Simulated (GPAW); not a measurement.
# Calculated records

Work function of HfGe2As4 monolayer at several levels. The cell holds 7 atoms: 4 As, 2 Ge and 1 Hf. Cell: a = 3.874 Å, b = 3.874 Å, c = 26.202 Å, α = 90.0°, β = 90.0°, γ = 120.0°. Vacuum lies along c. The calculation used GPAW, PAW setups; slab in vacuum (and 2 further levels or steps) in GPAW 26.7.0, with mode pw, cutoff 400 eV, PBE, k mesh (9, 9), fermi-dirac smearing, smearing width 0.05 eV, nbands 200, dipole on, probe 5.8 Å, vac 8 Å in one of its runs. The work function, both faces is 5.00 eV and the dipole along the normal is 0.0011 e Å, near the numerical noise. It took 10 runs, 36 min in all on 1 thread of AMD EPYC 7B13 (Zen 3), shared host (the runs of this entry). With plane waves and PBE the work function is 5.00 eV on the upper face and 5.00 eV on the lower. Over the sound runs of the table the upper face's work function spans 4.750 (lcao) to 5.323 eV (vdW-DF2). The layer's cell and atoms come from the relaxation; spin-orbit coupling and temperature are left out.

[Hosts, paths, dates, database ids (printed as entryN), source tags and the programs' standing remarks are cut or masked in the printed files.]
